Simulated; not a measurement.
# Simulated STM of Ni(110)-(2x1)-N added row

Wanted: filled- and empty-state images of Ni(110)-(2x1)-N added row.

Calculated with an electronic-structure code; plane-wave DFT, LDA, built-in PAW, in the first sound run; inputs show where later runs differ.

## 1. The structure

The cell holds 10 atoms: 9 Ni and 1 N. Cell: a = 3.520 Å, b = 4.978 Å, c = 22.078 Å, α = 90.0°, β = 90.0°, γ = 90.0°. Vacuum lies along c.

## 2. Relaxing the slab

The structure is relaxed first, because levels and dipoles at a surface follow the positions of the outer atoms.

File input.yaml:

```yaml
crystal:
  lattice:
    - [3.52, 0.0, 0.0]
    - [0.0, 4.9780317396, 0.0]
    - [0.0, 0.0, 22.0780317396]
  atoms:
    - { symbol: Ni, position: [0.0, 0.0, 0.3849980877], spin: 0.7 }
    - { symbol: Ni, position: [0.0, 0.5, 0.3849980877], spin: 0.7 }
    - { symbol: Ni, position: [0.5, 0.25, 0.4413666965], spin: 0.7 }
    - { symbol: Ni, position: [0.5, 0.75, 0.4413666965], spin: 0.7 }
    - { symbol: Ni, position: [0.0, 0.0, 0.4977353054], spin: 0.7 }
    - { symbol: Ni, position: [0.0, 0.5, 0.4977353054], spin: 0.7 }
    - { symbol: Ni, position: [0.5, 0.25, 0.5541039142], spin: 0.7 }
    - { symbol: Ni, position: [0.5, 0.75, 0.5541039142], spin: 0.7 }
    - { symbol: Ni, position: [0.0, 0.0, 0.610472523], spin: 0.7 }
    - { symbol: "N", position: [0.5, 0.0, 0.6150019123] }
magnetization:
  spin_polarized: true
kpoints:
  mp_grid: { grid: [8, 6, 1] }
hamiltonian:
  xc: lda
scf:
  occupations: { method: fermi_dirac, width: 0.1 }
  convergence: { dr2_threshold: 1.0e-08 }
efield:
  axis: 3
  dipole_correction: true
  ramp_position: 0.97
  ramp_width: 0.06
relax:
  f_tol: 0.015
  max_steps: 90
  constraints: [{ sites: [0, 1, 2, 3] }]
output:
  write_potential: true
  write_density: true
  volumetric_format: npy
```

The run is started by

```sh
$ dft run input.yaml --threads 8 --pin off --max-ram 12288MiB --backend cpu --events-out ev --progress --plain --runs-dir out
```

Numbers of over 12 decimals in the logs are rounded to 6 here.

Output:

```text
Engine: dft, aarch64-unknown-linux-gnu
Pseudopotentials: kind: paw
Pseudopotential: Ni, paw, valence charge 18, recommended cutoff 420 eV (normal), Ni.paw
Pseudopotential: N, paw, valence charge 5, recommended cutoff 420 eV (normal), N.paw
Functional definition: SPW92
  exchange = slater_x
  correlation = pw_c
Crystal: 10 atoms, lattice volume = 386.866 Å³
Basis set: ecut = 420 eV, 7551 PW (Γ)
Bands: 104, of which v1, the nominal top of the filled ones, is band 84 counted from 1 (83 counted from 0)
Symmetry: 4 space group operations
k-points: 20 of 48
Non-local potential: Ni, projectors of the file, l = 0: 3, l = 1: 2, l = 2: 3, l = 3: 1
Non-local potential: N, projectors of the file, l = 0: 2, l = 1: 2, l = 2: 1
PAW form: soft (Blöchl's): semilocal exchange-correlation on the pseudo side does not see the compensation charge
PAW frozen core: Ni, regenerated for the run's functional, and the local potential with it (the file was generated under x = pbe(κ = 0.804, μ = 0.219515), c = pbe(β = 0.066725))
PAW frozen core: N, regenerated for the run's functional, and the local potential with it (the file was generated under x = pbe(κ = 0.804, μ = 0.219515), c = pbe(β = 0.066725))
PAW one-centre angular grid: Ni, 590 points (default); XC on 64 Gauss nodes
PAW one-centre angular grid: N, 110 points (default); XC on 64 Gauss nodes
Initial density: superposition of atomic densities (neutral atoms: chi_scale 0, normalization atom)
Starting moments: Σ|m| = 6.3 μB on 9 of 10 sites
Initial wavefunctions: pseudopotential atomic-orbital guess
Functional: x = slater, c = lda
SCF iter   1: F=—  HF=-52321.466789 eV  |F-HF|=—  |Δ(HF+E_count)|=         —  Δρ=3.38e-2 (↑2.54e-2 ↓3.38e-2)  dr2=1.42e1  dr2_m=5.10e-1  M=6.719 μB ∫|m|=6.960 μB  β_m=1.00  ethr=3.10e-3  p=0.000 e·Å  D=4.27e-7 V/Å  ΔV_dip=-0.00 eV  dr2_dipole=1.81e-1  V_vac-E_F(+/−)=7.32/7.32 eV  ⟨swp⟩=10.1  Hψ=21069  notcnv=0  defer=150
Mixer restart at iter 1: flushing history
efield: sawtooth ramp at fractional position 0.9700 (set: `efield.ramp_position`, or a place that a band, a saddle search or an elastic batch's reference lends), width 0.0600; the density the first Hamiltonian is built on has a dipole p = 0.000 e·Å; the dipole correction subtracts the counter field D = 4.27e-7 V/Å, which shifts the + side's vacuum level by -0.00 eV against the − side's; the planar-averaged density in the ramp window peaks in size at 8.9e-6 e/Å³
preconditioner: auto → LDOS  [metal: Δε(μ)=0.001 eV  Ē_g=7.151 eV  σ=0.100 eV  W_gap=0.00  n_scr=96 (ndim 8)  ℏωp=18.4 eV  f_vac=0.647  D(μ)=20.16/eV (n_scr^D=178)]
spin=Collinear: LDOS preconditioning applied to the charge; magnetization (m = ρ↑ − ρ↓) channel mixes plain (no charge-response kernel on spin).
SCF iter   2: F=—  HF=-52321.849959 eV  |F-HF|=—  |Δ(HF+E_count)|=   3.83e-1  Δρ=1.83e-2 (↑1.83e-2 ↓1.63e-2)  dr2=5.22e0  dr2_m=2.06e-2  M=6.599 μB ∫|m|=7.002 μB  β_m=0.34  ethr=3.10e-3  p=-0.008 e·Å  D=-3.79e-3 V/Å  ΔV_dip=0.08 eV  dr2_dipole=2.65e-1  V_vac-E_F(+/−)=6.45/6.36 eV  ⟨swp⟩=3.0  Hψ=7311  notcnv=0  defer=257
density mixer auto → msr1: a metal under ldos (density of states about μ 3.65 of a free-electron gas's, 96 screened modes)
SCF iter   3: F=—  HF=-52325.456195 eV  |F-HF|=—  |Δ(HF+E_count)|=    3.61e0  Δρ=1.18e-2 (↑1.18e-2 ↓9.45e-3)  dr2=2.13e0  dr2_m=5.87e-2  M=6.475 μB ∫|m|=6.936 μB  β_m=0.41  ethr=3.10e-3  p=-0.017 e·Å  D=-7.76e-3 V/Å  ΔV_dip=0.17 eV  dr2_dipole=1.93e-1  V_vac-E_F(+/−)=5.88/5.71 eV  ⟨swp⟩=3.0  Hψ=6845  notcnv=0  defer=269
SCF iter   4: F=—  HF=-52327.789570 eV  |F-HF|=—  |Δ(HF+E_count)|=    2.33e0  Δρ=8.96e-3 (↑6.68e-3 ↓8.96e-3)  dr2=7.56e-1  dr2_m=1.31e-1  M=6.154 μB ∫|m|=6.672 μB  β_m=0.71  ethr=1.28e-3  p=-0.029 e·Å  D=-1.37e-2 V/Å  ΔV_dip=0.30 eV  dr2_dipole=1.07e-1  V_vac-E_F(+/−)=5.51/5.21 eV  ⟨swp⟩=2.4  Hψ=5834  notcnv=0  defer=282
SCF iter   5: F=—  HF=-52328.708105 eV  |F-HF|=—  |Δ(HF+E_count)|=   9.19e-1  Δρ=6.08e-3 (↑6.08e-3 ↓5.68e-3)  dr2=1.75e-1  dr2_m=6.45e-2  M=5.515 μB ∫|m|=6.019 μB  β_m=0.74  ethr=4.53e-4  p=-0.055 e·Å  D=-2.55e-2 V/Å  ΔV_dip=0.56 eV  dr2_dipole=1.48e-3  V_vac-E_F(+/−)=5.48/4.92 eV  ⟨swp⟩=2.5  Hψ=6984  notcnv=0  defer=287
SCF iter   6: F=—  HF=-52328.748356 eV  |F-HF|=—  |Δ(HF+E_count)|=         —  Δρ=1.01e-2 (↑6.70e-3 ↓1.01e-2)  dr2=1.02e-1  dr2_m=2.24e-1  M=4.792 μB ∫|m|=5.251 μB  β_m=0.74  ethr=1.05e-4  p=-0.054 e·Å  D=-2.51e-2 V/Å  ΔV_dip=0.55 eV  dr2_dipole=6.56e-5  V_vac-E_F(+/−)=5.56/5.01 eV  ⟨swp⟩=2.2  Hψ=7468  notcnv=0  defer=291
SCF iter   7: F=—  HF=-52328.717545 eV  |F-HF|=—  |Δ(HF+E_count)|=   3.08e-2  Δρ=3.43e-3 (↑1.52e-3 ↓3.43e-3)  dr2=5.20e-2  dr2_m=8.37e-3  M=4.738 μB ∫|m|=5.152 μB  β_m=0.78  ethr=6.13e-5  p=-0.061 e·Å  D=-2.83e-2 V/Å  ΔV_dip=0.63 eV  dr2_dipole=6.42e-4  V_vac-E_F(+/−)=5.54/4.92 eV  ⟨swp⟩=2.0  Hψ=6478  notcnv=0  defer=291
SCF iter   8: F=—  HF=-52328.718029 eV  |F-HF|=—  |Δ(HF+E_count)|=   4.83e-4  Δρ=1.96e-3 (↑1.96e-3 ↓1.73e-3)  dr2=2.88e-2  dr2_m=8.85e-4  M=4.652 μB ∫|m|=5.056 μB  β_m=0.61  ethr=3.11e-5  p=-0.059 e·Å  D=-2.77e-2 V/Å  ΔV_dip=0.61 eV  dr2_dipole=4.29e-5  V_vac-E_F(+/−)=5.51/4.90 eV  ⟨swp⟩=2.2  Hψ=7961  notcnv=0  defer=293
SCF iter   9: F=—  HF=-52328.709429 eV  |F-HF|=—  |Δ(HF+E_count)|=   8.60e-3  Δρ=6.77e-4 (↑5.70e-4 ↓6.77e-4)  dr2=1.03e-3  dr2_m=1.02e-3  M=4.654 μB ∫|m|=5.059 μB  β_m=0.78  ethr=1.73e-5  p=-0.062 e·Å  D=-2.91e-2 V/Å  ΔV_dip=0.64 eV  dr2_dipole=2.18e-5  V_vac-E_F(+/−)=5.52/4.88 eV  ⟨swp⟩=2.0  Hψ=6615  notcnv=0  defer=296
SCF iter  10: F=—  HF=-52328.709933 eV  |F-HF|=—  |Δ(HF+E_count)|=   5.05e-4  Δρ=2.29e-4 (↑2.29e-4 ↓1.88e-4)  dr2=2.56e-4  dr2_m=8.99e-5  M=4.656 μB ∫|m|=5.060 μB  β_m=0.77  ethr=6.15e-7  p=-0.062 e·Å  D=-2.89e-2 V/Å  ΔV_dip=0.64 eV  dr2_dipole=2.73e-7  V_vac-E_F(+/−)=5.51/4.87 eV  ⟨swp⟩=3.1  Hψ=8362  notcnv=0  defer=299
SCF iter  11: F=—  HF=-52328.709876 eV  |F-HF|=—  |Δ(HF+E_count)|=   5.74e-5  Δρ=1.75e-4 (↑5.68e-5 ↓1.75e-4)  dr2=1.10e-4  dr2_m=2.30e-5  M=4.650 μB ∫|m|=5.054 μB  β_m=0.67  ethr=1.53e-7  p=-0.062 e·Å  D=-2.89e-2 V/Å  ΔV_dip=0.64 eV  dr2_dipole=2.72e-6  V_vac-E_F(+/−)=5.51/4.87 eV  ⟨swp⟩=2.0  Hψ=7264  notcnv=0  defer=299
SCF iter  12: F=—  HF=-52328.709866 eV  |F-HF|=—  |Δ(HF+E_count)|=   1.03e-5  Δρ=5.42e-5 (↑1.83e-5 ↓5.42e-5)  dr2=1.01e-5  dr2_m=2.37e-6  M=4.648 μB ∫|m|=5.051 μB  β_m=0.63  ethr=6.56e-8  p=-0.062 e·Å  D=-2.89e-2 V/Å  ΔV_dip=0.64 eV  dr2_dipole=1.73e-8  V_vac-E_F(+/−)=5.51/4.87 eV  ⟨swp⟩=2.1  Hψ=6093  notcnv=0  defer=296
[...]
density mixer auto → msr1: a metal under ldos (density of states about μ 3.34 of a free-electron gas's, 96 screened modes)
SCF iter   3: F=—  HF=-52328.974166 eV  |F-HF|=—  |Δ(HF+E_count)|=   5.96e-6  Δρ=7.30e-5 (↑6.20e-5 ↓7.30e-5)  dr2=1.19e-5  dr2_m=1.76e-6  M=4.319 μB ∫|m|=4.698 μB  β_m=0.49  ethr=2.57e-8  p=-0.057 e·Å  D=-2.65e-2 V/Å  ΔV_dip=0.58 eV  dr2_dipole=4.57e-7  V_vac-E_F(+/−)=5.40/4.82 eV  ⟨swp⟩=2.0  Hψ=6001  notcnv=0  defer=303
SCF iter   4: F=—  HF=-52328.974169 eV  |F-HF|=—  |Δ(HF+E_count)|=   2.81e-6  Δρ=3.08e-5 (↑2.53e-5 ↓3.08e-5)  dr2=5.22e-6  dr2_m=3.44e-7  M=4.320 μB ∫|m|=4.698 μB  β_m=0.46  ethr=7.12e-9  p=-0.056 e·Å  D=-2.64e-2 V/Å  ΔV_dip=0.58 eV  dr2_dipole=3.37e-7  V_vac-E_F(+/−)=5.40/4.82 eV  ⟨swp⟩=2.0  Hψ=7122  notcnv=0  defer=303
SCF iter   5: F=—  HF=-52328.974169 eV  |F-HF|=—  |Δ(HF+E_count)|=   3.64e-7  Δρ=1.18e-5 (↑1.18e-5 ↓7.68e-6)  dr2=4.07e-7  dr2_m=2.15e-7  M=4.320 μB ∫|m|=4.699 μB  β_m=0.68  ethr=3.13e-9  p=-0.056 e·Å  D=-2.64e-2 V/Å  ΔV_dip=0.58 eV  dr2_dipole=7.21e-8  V_vac-E_F(+/−)=5.40/4.82 eV  ⟨swp⟩=2.5  Hψ=7455  notcnv=0  defer=303
SCF iter   6: F=—  HF=-52328.974169 eV  |F-HF|=—  |Δ(HF+E_count)|=   5.89e-7  Δρ=5.63e-6 (↑5.63e-6 ↓5.37e-6)  dr2=2.17e-7  dr2_m=5.71e-8  M=4.320 μB ∫|m|=4.699 μB  β_m=0.77  ethr=2.44e-10  p=-0.056 e·Å  D=-2.63e-2 V/Å  ΔV_dip=0.58 eV  dr2_dipole=2.83e-8  V_vac-E_F(+/−)=5.40/4.82 eV  ⟨swp⟩=2.4  Hψ=7765  notcnv=0  defer=303
SCF iter   7: F=—  HF=-52328.974169 eV  |F-HF|=—  |Δ(HF+E_count)|=   1.23e-7  Δρ=3.65e-6 (↑2.97e-6 ↓3.65e-6)  dr2=7.49e-8  dr2_m=1.44e-8  M=4.321 μB ∫|m|=4.699 μB  β_m=0.72  ethr=1.30e-10  p=-0.056 e·Å  D=-2.63e-2 V/Å  ΔV_dip=0.58 eV  dr2_dipole=1.05e-9  V_vac-E_F(+/−)=5.40/4.82 eV  ⟨swp⟩=2.0  Hψ=6783  notcnv=0  defer=303
SCF iter   8: F=—  HF=-52328.974169 eV  |F-HF|=—  |Δ(HF+E_count)|=   2.35e-9  Δρ=2.11e-6 (↑2.11e-6 ↓1.44e-6)  dr2=1.78e-8  dr2_m=4.77e-9  M=4.321 μB ∫|m|=4.699 μB  β_m=0.71  ethr=4.49e-11  p=-0.056 e·Å  D=-2.63e-2 V/Å  ΔV_dip=0.58 eV  dr2_dipole=7.70e-12  V_vac-E_F(+/−)=5.40/4.82 eV  ⟨swp⟩=2.0  Hψ=6540  notcnv=0  defer=303
SCF iter   9: F=—  HF=-52328.974169 eV  |F-HF|=—  |Δ(HF+E_count)|=   5.33e-9  Δρ=9.01e-7 (↑6.65e-7 ↓9.01e-7)  dr2=3.56e-9  dr2_m=1.23e-9  M=4.321 μB ∫|m|=4.699 μB  β_m=0.74  ethr=1.06e-11  p=-0.056 e·Å  D=-2.63e-2 V/Å  ΔV_dip=0.58 eV  dr2_dipole=3.10e-10  V_vac-E_F(+/−)=5.40/4.82 eV  ⟨swp⟩=3.0  Hψ=9001  notcnv=0  defer=303
SCF iter  10: F=—  HF=-52328.974169 eV  |F-HF|=—  |Δ(HF+E_count)|=   2.21e-9  Δρ=1.36e-6 (↑3.98e-7 ↓1.36e-6)  dr2=1.22e-8  dr2_m=9.04e-10  M=4.321 μB ∫|m|=4.699 μB  β_m=0.71  ethr=2.13e-12  p=-0.056 e·Å  D=-2.63e-2 V/Å  ΔV_dip=0.58 eV  dr2_dipole=7.67e-10  V_vac-E_F(+/−)=5.40/4.82 eV  ⟨swp⟩=2.4  Hψ=6670  notcnv=0  defer=303
SCF iter  11: F=-52328.974169 eV  HF=-52328.974169 eV  |F-HF|=2.04e-9  |Δ(HF+E_count)|=  3.64e-11  Δρ=4.67e-7 (↑2.07e-7 ↓4.67e-7)  dr2=1.67e-9  dr2_m=8.66e-11  M=4.321 μB ∫|m|=4.699 μB  ethr=2.13e-12  p=-0.056 e·Å  D=-2.63e-2 V/Å  ΔV_dip=0.58 eV  dr2_dipole=1.37e-11  V_vac-E_F(+/−)=5.40/4.82 eV  ⟨swp⟩=6.2  Hψ=24698  notcnv=0
SCF 5 converged in 11 iterations: F = -52328.974169 eV  dr2 = 1.67e-9
relax step   5: F+E_penalty+E_count = -52328.97416935 eV  Δ(F+E_penalty+E_count) = -7.201e-5 eV  max|allowed force component| = 1.070e-2 eV/Å  Δτ_max = 0.0034 Å  (11 SCF iters, accepted)
NSCF: frozen V_eff on 20 k-points
the band table was solved once a step of the walk had ended and its energy, with any forces and stress, was formed, with the checks that follow a solve (21435 applications of the Hamiltonian). They found nothing against the state; the energy, forces and stress were not computed again (output.eigenvalues in the input reference)
WARN: The output density's exchange-correlation potential varies sharply where the density is thin. Do not read a vacuum level from v_tot or v_xc, or from such a field of the output density. On a cell that repeats whose density bears no net charge and no dipole along the vacuum's axis use v_es (v_loc + v_h of the components); under efield.dipole_correction with no amplitude use v_es + v_field, which holds any externa [...]
SCF converged after 11 iterations
Magnetization: 4.3207 μB (85.6603 up, 81.3397 down)
Absolute magnetization: 4.7036 μB (∫|ρ↑−ρ↓|, with the PAW one-centre terms)
Spin contamination: 0.0872 ħ² per cell (⟨S²⟩ above its minimum at these occupations)
Per-site moments (μB) at R_I (Å): [(0.742439, 0.950621), (0.765815, 1.000568), (0.603890, 0.972118), (0.603890, 0.972118), (0.656647, 0.950621), (0.534414, 1.000568), (0.225678, 0.735025), (0.225678, 0.735025), (0.037761, 0.727055), (0.015785, 0.727055)]
Free energy (F): -52328.974169 eV
Harris-Foulkes:  -52328.974169 eV  (|F-HF|=2.04e-9)
Internal energy: -52328.418793 eV  (E = F + TS)
E sigma→0 (E₀):  -52328.696481 eV
Entropy (-TS):   -0.555376 eV (-55.538 meV/atom)
Fermi energy:    0.953825 eV
Dipole field:    D = -0.026321 V/Å  (p = -0.056273 e·Å, saw-weighted, corrected)
Work function:   Φ+ = 5.3986 eV   Φ− = 4.8175 eV
Levels:          The Fermi level and band energies are counted from a zero that moves with the ramp; work functions are not
--- Per-component energies (eV) ---
  E_band       = -5340.182603
  E_kinetic    = 2674.130155
  E_local      = -327445.289046  (includes V_loc(G=0)·N_el)
  E_nonlocal   = 5809.044860
  E_hartree    = 159719.387721
  E_xc         = -812.959165
  E_vxc        = -1051.301317  (∫ρ·V_xc dr)
  E_paw        = -14193.922285  (= ΣΔE_a)
  E_vpaw       = -4764.092383  (= ΣTr[D̂ρ^β])
  E_aug_tail   = 0.004154  (compensation charges beyond the density's cutoff)
  E_efield     = 0.000741  (sawtooth field / dipole correction)
  E_vefield    = -1.450099  (∫n·V_field dr)
  E_ewald      = 121917.196944
  E_core_change = 3.987128  (= ΣΔE_core)
  E_smearing   = -0.555376  (= −TS)
  E_closure    = 0.000000  (closes the sum)
  Σ components = -52328.974169   (vs F -52328.974169, Δ=0.00e0)
--- Forces (eV/Å), atoms counted from 1 ---
  atom   1  Ni     0.00000000     0.00000000     0.72139297
  atom   2  Ni     0.00000000     0.00000000     1.13643502
  atom   3  Ni     0.00000000     0.09700645    -0.92710684
  atom   4  Ni     0.00000000    -0.09700645    -0.92710684
  atom   5  Ni     0.00000000     0.00000000     0.00650844
  atom   6  Ni     0.00000000     0.00000000     0.00138202
  atom   7  Ni     0.00000000    -0.01070345    -0.00218561
  atom   8  Ni     0.00000000     0.01070345    -0.00218561
  atom   9  Ni     0.00000000     0.00000000    -0.00805086
  atom  10  N      0.00000000     0.00000000     0.00096011
  max |Σ_I F_I| component: 4.28e-5 eV/Å
--- Band table (eV; the first three rows and the last of 40) ---
  k-point 0 ↑: bands = [... 80 lower, 0.3814, 0.4839, 0.5073, 0.5785, 0.7392, 0.8925, 0.9676, 1.9245, ... 16 higher]
  k-point 1 ↑: bands = [... 80 lower, 0.3701, 0.4433, 0.4735, 0.5064, 0.6507, 0.8502, 0.8547, 1.1218, ... 16 higher]
  k-point 2 ↑: bands = [... 80 lower, 0.2775, 0.3600, 0.4053, 0.4504, 0.4837, 0.5122, 0.8712, 0.9326, ... 16 higher]
  k-point 19 ↓: bands = [... 80 lower, 0.8287, 0.8434, 1.1422, 1.3048, 1.4462, 1.6493, 1.8212, 1.8948, ... 16 higher]
--- Relaxed structure (5 steps of the walk, 5 accepted, 0 SCFs on fresh bases) ---
  F+E_penalty+E_count = -52328.97416935 eV   max|allowed force component| = 1.070e-2 eV/Å
  atoms:
    - { symbol: Ni, position: [0.0, 0.0, 0.3849980877] }
    - { symbol: Ni, position: [0.0, 0.5, 0.3849980877] }
    - { symbol: Ni, position: [0.5, 0.25, 0.441367] }
    - { symbol: Ni, position: [0.5, 0.750000, 0.441367] }
    - { symbol: Ni, position: [0.0, 0.0, 0.489380] }
    - { symbol: Ni, position: [0.0, 0.5, 0.494864] }
    - { symbol: Ni, position: [0.5, 0.259812, 0.548086] }
    - { symbol: Ni, position: [0.5, 0.740188, 0.548086] }
    - { symbol: Ni, position: [0.0, 0.0, 0.599304] }
    - { symbol: N, position: [0.5, 0.0, 0.603602] }
```

The job ended after 3.2 min (8 threads of Arm Neoverse V1, shared host; peak memory 2.2 GiB).

The steps of the relaxation:

```tsv
step	energy less that of the first step (eV)	largest force component (eV/Å)
1	0.0000	0.9236
2	-0.1503	0.7073
3	-0.2547	0.2472
4	-0.2642	0.0170
5	-0.2643	0.0107
```

Forces are held to the 4 operations that the run works with; a distortion that breaks them can't arise in this run.

The atoms that moved most (Å):

```tsv
atom	dx	dy	dz	length
N10	0.000	0.000	-0.252	0.252
Ni9	0.000	0.000	-0.247	0.247
Ni5	0.000	0.000	-0.184	0.184
Ni7	0.000	0.049	-0.133	0.142
Ni8	0.000	-0.049	-0.133	0.142
Ni6	0.000	0.000	-0.063	0.063
```

Numbers from this step:

```yaml
energy_at_zero_smearing: -52328.6965 eV
total_moment: 4.321 μB
work_function_upper_face: 5.399 eV
work_function_lower_face: 4.818 eV
dipole_along_the_normal: -0.05627 e·Å
step_between_the_vacuum_levels: 0.5811 eV
```

Site moment by atom:

```tsv
atom	site moment (μB)
Ni1	0.742
Ni2	0.766
Ni3	0.604
Ni4	0.604
Ni5	0.657
Ni6	0.534
Ni7	0.226
Ni8	0.226
Ni9	0.038
N10	0.016
```

The relaxation took 5 steps and lowered the energy by 0.26 eV; the largest force on the free atoms ends at 0.011 eV/Å.

The work function of the upper face is 5.40 eV.

(Continued in part 2 of 4.)

[Logs are printed without paths, hosts, clocks, repeated set-up lines and the standing remarks that a program may print on its own settings, such as how far it seeks lower states.]

[Hosts, paths, dates, database ids (printed as entryN), source tags and the programs' standing remarks are cut or masked in the printed files.]
